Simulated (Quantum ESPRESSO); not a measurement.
## Carriers in Ca2SeO (invented, started as CuAu-ordered zincblende)

Aim: where do the bands of Ca2SeO (invented, started as CuAu-ordered zincblende) have their extrema, how heavy are electrons and holes, and what Seebeck coefficient follows?

Method: DFT PBEsol, scalar-relativistic, plane waves, GBRV ultrasoft pseudopotentials, in Quantum ESPRESSO 7.5.

## (1) Starting point

Symmetry: P-4m2, No. 115, tetragonal system. Conventional cell: a = 4.311 Å, b = 4.311 Å, c = 6.097 Å, α = 90.00°, β = 90.00°, γ = 90.00°. Nearest to O lie 4 Ca at 2.64 Å. Nearest to Se lie 4 Ca at 2.64 Å. Nearest to Ca lie 2 O at 2.64 Å and 2 Se at 2.64 Å. Farther neighbours and most contacts between anions are not listed.

## (2) A first look on a coarse mesh

A coarse mesh with broad smearing shows cheaply whether there is a gap and how far the cell is from rest. The later settings follow from it.

probe.in reads:

```
 &control
    calculation='scf',
    prefix='x',
    outdir='./tmp',
    pseudo_dir='./pseudo',
    tprnfor=.true.,
    tstress=.true.,
    verbosity='high',
 /
 &system
    ibrav=0,
    nat=4,
    ntyp=3,
    ecutwfc=45.0,
    ecutrho=270.0,
    occupations='smearing',
    smearing='gaussian',
    degauss=0.01,
 /
 &electrons
    conv_thr=1.0d-07,
    mixing_beta=0.7,
    electron_maxstep=100,
 /
ATOMIC_SPECIES
 O      15.9990  O.upf
 Se     78.9710  Se.upf
 Ca     40.0780  Ca.upf
CELL_PARAMETERS angstrom
     4.311100000    0.000000000    0.000000000
     0.000000000    4.311100000    0.000000000
     0.000000000    0.000000000    6.096820000
ATOMIC_POSITIONS crystal
 O      0.000000000   0.000000000   0.000000000
 Se     0.500000000   0.500000000   0.500000000
 Ca     0.000000000   0.500000000   0.250000000
 Ca     0.500000000   0.000000000   0.750000000
K_POINTS automatic
 4 4 4 0 0 0
```

Launch:

```bash
OMP_NUM_THREADS=1 mpirun -n 4 pw.x -nk 4 -in probe.in > probe.out
```

The program printed:

```text
Program PWSCF v.7.5

     This program is part of the open-source Quantum ESPRESSO suite
     for quantum simulation of materials; please cite
         "P. Giannozzi et al., J. Phys.:Condens. Matter 21 395502 (2009);
         "P. Giannozzi et al., J. Phys.:Condens. Matter 29 465901 (2017);
         "P. Giannozzi et al., J. Chem. Phys. 152 154105 (2020);
     in publications or presentations arising from this work. More details at

     Message from routine setup:
     using ibrav=0 with symmetry is DISCOURAGED, use correct ibrav instead

     G-vector sticks info
     --------------------
     sticks:   dense  smooth     PW     G-vecs:    dense   smooth      PW
     Sum        1433     949    293                57261    31237    5135

     Using Slab Decomposition

     bravais-lattice index     =            0
     lattice parameter (alat)  =       8.1468  a.u.
     unit-cell volume          =     764.6737 (a.u.)^3
     number of atoms/cell      =            4
     number of atomic types    =            3
     number of electrons       =        32.00
     number of Kohn-Sham states=           20
     kinetic-energy cutoff     =      45.0000  Ry
     charge density cutoff     =     270.0000  Ry
     scf convergence threshold =      1.0E-07
     mixing beta               =       0.7000
     number of iterations used =            8  plain     mixing
     Exchange-correlation= SLA  PW   PSX  PSC
                           (   1   4  10   8   0   0   0)

     celldm(1)=   8.146798  celldm(2)=   0.000000  celldm(3)=   0.000000
     celldm(4)=   0.000000  celldm(5)=   0.000000  celldm(6)=   0.000000

     crystal axes: (cart. coord. in units of alat)
               a(1) = (   1.000000   0.000000   0.000000 )
               a(2) = (   0.000000   1.000000   0.000000 )
               a(3) = (   0.000000   0.000000   1.414214 )

     reciprocal axes: (cart. coord. in units 2 pi/alat)
               b(1) = (  1.000000  0.000000  0.000000 )
               b(2) = (  0.000000  1.000000  0.000000 )
               b(3) = (  0.000000  0.000000  0.707106 )

     PseudoPot. # 1 for O  read from file:
     ./pseudo/O.upf
     Pseudo is Ultrasoft + core correction, Zval =  6.0
     Using radial grid of  737 points,  5 beta functions with:
                l(1) =   0
                l(2) =   0
                l(3) =   1
                l(4) =   1
                l(5) =   2
     Q(r) pseudized with  8 coefficients,  rinner =    0.900   0.900   0.900
                                                       0.900   0.900

     PseudoPot. # 2 for Se read from file:
     ./pseudo/Se.upf
     Pseudo is Ultrasoft + core correction, Zval =  6.0
     Using radial grid of  877 points,  6 beta functions with:
                l(1) =   0
                l(2) =   0
                l(3) =   1
                l(4) =   1
                l(5) =   2
                l(6) =   2
     Q(r) pseudized with  8 coefficients,  rinner =    1.300   1.300   1.300
                                                       1.300   1.300

     PseudoPot. # 3 for Ca read from file:
     ./pseudo/Ca.upf
     Pseudo is Ultrasoft + core correction, Zval = 10.0
     Using radial grid of  845 points,  6 beta functions with:
                l(1) =   0
                l(2) =   0
                l(3) =   1
                l(4) =   1
                l(5) =   2
                l(6) =   2
     Q(r) pseudized with  8 coefficients,  rinner =    1.500   1.500   1.500
                                                       1.500   1.500

     atomic species   valence    mass     pseudopotential
     O                 6.00    15.99900     O ( 1.00)
     Se                6.00    78.97100     Se( 1.00)
     Ca               10.00    40.07800     Ca( 1.00)

      8 Sym. Ops. (no inversion) found

                                    s                        frac. trans.

      isym =  1     identity

 cryst.   s( 1) = (     1          0          0      )
                  (     0          1          0      )
                  (     0          0          1      )

 cart.    s( 1) = (  1.0000000  0.0000000  0.0000000 )
                  (  0.0000000  1.0000000  0.0000000 )
                  (  0.0000000  0.0000000  1.0000000 )

      isym =  2     180 deg rotation - cart. axis [0,0,1]

 cryst.   s( 2) = (    -1          0          0      )
                  (     0         -1          0      )
                  (     0          0          1      )

 cart.    s( 2) = ( -1.0000000  0.0000000  0.0000000 )
                  (  0.0000000 -1.0000000  0.0000000 )
                  (  0.0000000  0.0000000  1.0000000 )

      isym =  3     180 deg rotation - cart. axis [1,1,0]

 cryst.   s( 3) = (     0          1          0      )
                  (     1          0          0      )
                  (     0          0         -1      )

 cart.    s( 3) = (  0.0000000  1.0000000  0.0000000 )
                  (  1.0000000  0.0000000  0.0000000 )
                  (  0.0000000  0.0000000 -1.0000000 )

      isym =  4     180 deg rotation - cart. axis [1,-1,0]

 cryst.   s( 4) = (     0         -1          0      )
                  (    -1          0          0      )
                  (     0          0         -1      )

 cart.    s( 4) = (  0.0000000 -1.0000000  0.0000000 )
                  ( -1.0000000  0.0000000  0.0000000 )
                  (  0.0000000  0.0000000 -1.0000000 )

      isym =  5     inv. 180 deg rotation - cart. axis [0,1,0]

 cryst.   s( 5) = (     1          0          0      )
[...]
cart.    s( 5) = (  1.0000000  0.0000000  0.0000000 )
[...]
isym =  6     inv. 180 deg rotation - cart. axis [1,0,0]

 cryst.   s( 6) = (    -1          0          0      )
[...]
cart.    s( 6) = ( -1.0000000  0.0000000  0.0000000 )
[...]
isym =  7     inv.  90 deg rotation - cart. axis [0,0,-1]

 cryst.   s( 7) = (     0          1          0      )
                  (    -1          0          0      )
                  (     0          0         -1      )

 cart.    s( 7) = (  0.0000000 -1.0000000  0.0000000 )
                  (  1.0000000  0.0000000  0.0000000 )
                  (  0.0000000  0.0000000 -1.0000000 )

      isym =  8     inv.  90 deg rotation - cart. axis [0,0,1]

 cryst.   s( 8) = (     0         -1          0      )
                  (     1          0          0      )
                  (     0          0         -1      )

 cart.    s( 8) = (  0.0000000  1.0000000  0.0000000 )
                  ( -1.0000000  0.0000000  0.0000000 )
[...]
occupation numbers
[...]
0.0000   0.0000   0.0000   0.0000

          k = 0.0000-0.5000 0.1768 (  3898 PWs)   bands (ev):

[...]
7.3163   7.6504   8.0360   8.2162

     occupation numbers
[...]
0.0000   0.0000   0.0000   0.0000

          k = 0.0000-0.5000-0.3536 (  3892 PWs)   bands (ev):

[...]
occupation numbers
[...]
k = 0.2500 0.2500 0.0000 (  3928 PWs)   bands (ev):

[...]
occupation numbers
[...]
k = 0.2500 0.2500 0.1768 (  3874 PWs)   bands (ev):

[...]
occupation numbers
[...]
k = 0.2500 0.2500-0.3536 (  3894 PWs)   bands (ev):

[...]
occupation numbers
[...]
k = 0.2500-0.5000 0.0000 (  3888 PWs)   bands (ev):

[...]
occupation numbers
[...]
k = 0.2500-0.5000 0.1768 (  3898 PWs)   bands (ev):

[...]
occupation numbers
[...]
k = 0.2500-0.5000-0.3536 (  3908 PWs)   bands (ev):

[...]
6.7386   7.1843   7.7921   8.1424

     occupation numbers
[...]
0.0000   0.0000   0.0000   0.0000

          k =-0.5000-0.5000 0.0000 (  3928 PWs)   bands (ev):

[...]
5.9409   6.5682   7.8905   7.8905

     occupation numbers
[...]
0.0000   0.0000   0.0000   0.0000

          k =-0.5000-0.5000 0.1768 (  3900 PWs)   bands (ev):

   -35.9468 -35.9468 -17.2619 -17.1712 -17.0693 -17.0693 -17.0346 -16.9832
   -10.8003  -7.8740   1.1990   1.1990   2.1883   2.9193   2.9193   3.1701
     5.9879   6.6902   7.7971   7.7971

     occupation numbers
     1.0000   1.0000   1.0000   1.0000   1.0000   1.0000   1.0000   1.0000
     1.0000   1.0000   1.0000   1.0000   1.0000   1.0000   1.0000   1.0000
     0.0000   0.0000   0.0000   0.0000

          k =-0.5000-0.5000-0.3536 (  3928 PWs)   bands (ev):

   -35.9468 -35.9468 -17.2549 -17.1783 -17.0695 -17.0695 -17.0250 -16.9928
   -10.8003  -7.8745   1.2924   1.2924   2.1593   2.7941   2.7941   3.1499
     6.0344   6.8124   7.7116   7.7116

     occupation numbers
     1.0000   1.0000   1.0000   1.0000   1.0000   1.0000   1.0000   1.0000
     1.0000   1.0000   1.0000   1.0000   1.0000   1.0000   1.0000   1.0000
     0.0000   0.0000   0.0000   0.0000

     the Fermi energy is     3.9478 ev

!    total energy              =    -225.60703057 Ry
     estimated scf accuracy    <       0.00000007 Ry
     smearing contrib. (-TS)   =      -0.00000000 Ry
     internal energy E=F+TS    =    -225.60703057 Ry

     The total energy is F=E-TS. E is the sum of the following terms:
     one-electron contribution =     -97.22104689 Ry
     hartree contribution      =      56.72837160 Ry
     xc contribution           =     -60.16793172 Ry
     ewald contribution        =    -124.94642357 Ry

     convergence has been achieved in  11 iterations

     Forces acting on atoms (cartesian axes, Ry/au):

     atom    1 type  1   force =     0.00000000    0.00000000    0.00000000
     atom    2 type  2   force =     0.00000000    0.00000000    0.00000000
     atom    3 type  3   force =     0.00000000    0.00000000   -0.11405438
     atom    4 type  3   force =     0.00000000    0.00000000    0.11405438
     The non-local contrib.  to forces
     atom    1 type  1   force =     0.00000000    0.00000000    0.00000000
     atom    2 type  2   force =     0.00000000    0.00000000    0.00000000
     atom    3 type  3   force =     0.00000000    0.00000000   -0.02337048
     atom    4 type  3   force =     0.00000000    0.00000000    0.02337048
     The ionic contribution  to forces
     atom    1 type  1   force =    -0.00000000   -0.00000000   -0.00000000
     atom    2 type  2   force =     0.00000000    0.00000000   -0.00000000
     atom    3 type  3   force =    -0.00000000    0.00000000   -0.00000000
     atom    4 type  3   force =    -0.00000000   -0.00000000    0.00000000
     The local contribution  to forces
     atom    1 type  1   force =    -0.00000000   -0.00000000   -0.00000000
     atom    2 type  2   force =    -0.00000000   -0.00000000    0.00000000
     atom    3 type  3   force =    -0.00000000    0.00000000   -0.09236957
     atom    4 type  3   force =     0.00000000   -0.00000000    0.09236957
     The core correction contribution to forces
[...]
The Hubbard contrib.    to forces
     atom    1 type  1   force =     0.00000000    0.00000000    0.00000000
     atom    2 type  2   force =     0.00000000    0.00000000    0.00000000
     atom    3 type  3   force =     0.00000000    0.00000000    0.00000000
     atom    4 type  3   force =     0.00000000    0.00000000    0.00000000
     The SCF correction term to forces
     atom    1 type  1   force =     0.00000000   -0.00000000   -0.00000000
     atom    2 type  2   force =    -0.00000000    0.00000000   -0.00000000
     atom    3 type  3   force =    -0.00000000    0.00000000    0.00058437
     atom    4 type  3   force =     0.00000000    0.00000000   -0.00058437

     Total force =     0.161297     Total SCF correction =     0.000826

     Computing stress (Cartesian axis) and pressure

          total   stress  (Ry/bohr**3)                   (kbar)     P=      -22.46
  -0.00015084   0.00000000   0.00000000          -22.19        0.00        0.00
   0.00000000  -0.00015084   0.00000000            0.00      -22.19        0.00
   0.00000000   0.00000000  -0.00015641            0.00        0.00      -23.01

     kinetic stress (kbar)   7974.58      0.00      0.00
                                0.00   7974.58      0.00
                                0.00      0.00   7974.13

     local   stress (kbar)  -4440.93      0.00     -0.00
                                0.00  -4440.93     -0.00
                               -0.00     -0.00  -4440.65

     nonloc. stress (kbar)   3045.25      0.00      0.00
                                0.00   3045.25      0.00
                                0.00      0.00   3045.42

     hartree stress (kbar)   3637.97     -0.00      0.00
                               -0.00   3637.97      0.00
                                0.00      0.00   3637.26

     exc-cor stress (kbar)   3299.55      0.00     -0.00
                                0.00   3299.55     -0.00
                               -0.00     -0.00   3299.43

     corecor stress (kbar)  -5526.35     -0.00      0.00
                               -0.00  -5526.35      0.00
                                0.00      0.00  -5526.36

     ewald   stress (kbar)  -8012.24      0.00      0.00
                                0.00  -8012.24      0.00
                                0.00      0.00  -8012.24

     hubbard stress (kbar)      0.00      0.00      0.00
                                0.00      0.00      0.00
                                0.00      0.00      0.00

     DFT-D   stress (kbar)      0.00      0.00      0.00
[...]
XDM     stress (kbar)      0.00      0.00      0.00
[...]
dft-nl  stress (kbar)      0.00      0.00      0.00
                                0.00      0.00      0.00
                                0.00      0.00      0.00

     TS-vdW  stress (kbar)      0.00      0.00      0.00
                                0.00      0.00      0.00
                                0.00      0.00      0.00

     MDB     stress (kbar)      0.00      0.00      0.00
                                0.00      0.00      0.00
                                0.00      0.00      0.00

     3D-RISM stress (kbar)      0.00      0.00      0.00
                                0.00      0.00      0.00
                                0.00      0.00      0.00

     Writing all to output data dir ./tmp/x.save/ :
     XML data file, charge density, pseudopotentials, collected wavefunctions

   JOB DONE.
```

Run time: 15 s. Hardware: 4 MPI ranks of Arm Neoverse V1, shared host; peak memory 0.15 GiB; 58 s of CPU time.

A gap read on the k-mesh alone can miss the band edges.

Numbers from this step:

```
free energy                  : -3069.5400 eV
energy per atom              : -767.3850 eV
volume per atom              : 28.33 Å³
pressure                     : -2.246 GPa
gap on the ground-state mesh : 2.179 eV
```

Force by atom:

```csv
atom,x (eV/Å),y (eV/Å),z (eV/Å),size
O1,0.00,0.00,0.00,0.00
Se2,0.00,0.00,0.00,0.00
Ca3,0.00,0.00,-2.93,2.93
Ca4,0.00,0.00,2.93,2.93
```

The cell starts stretched (-2.2 GPa), and the mesh shows a gap of 2.18 eV.

[end of part 1 of 6]

[Launcher and loader lines and one remark on files are left out of these logs.]

[Logs are printed without paths, hosts, clocks, repeated set-up lines and the standing remarks that a program may print on its own settings, such as how far it seeks lower states.]

[Hosts, paths, dates, database ids (printed as entryN), source tags and the programs' standing remarks are cut or masked in the printed files.]
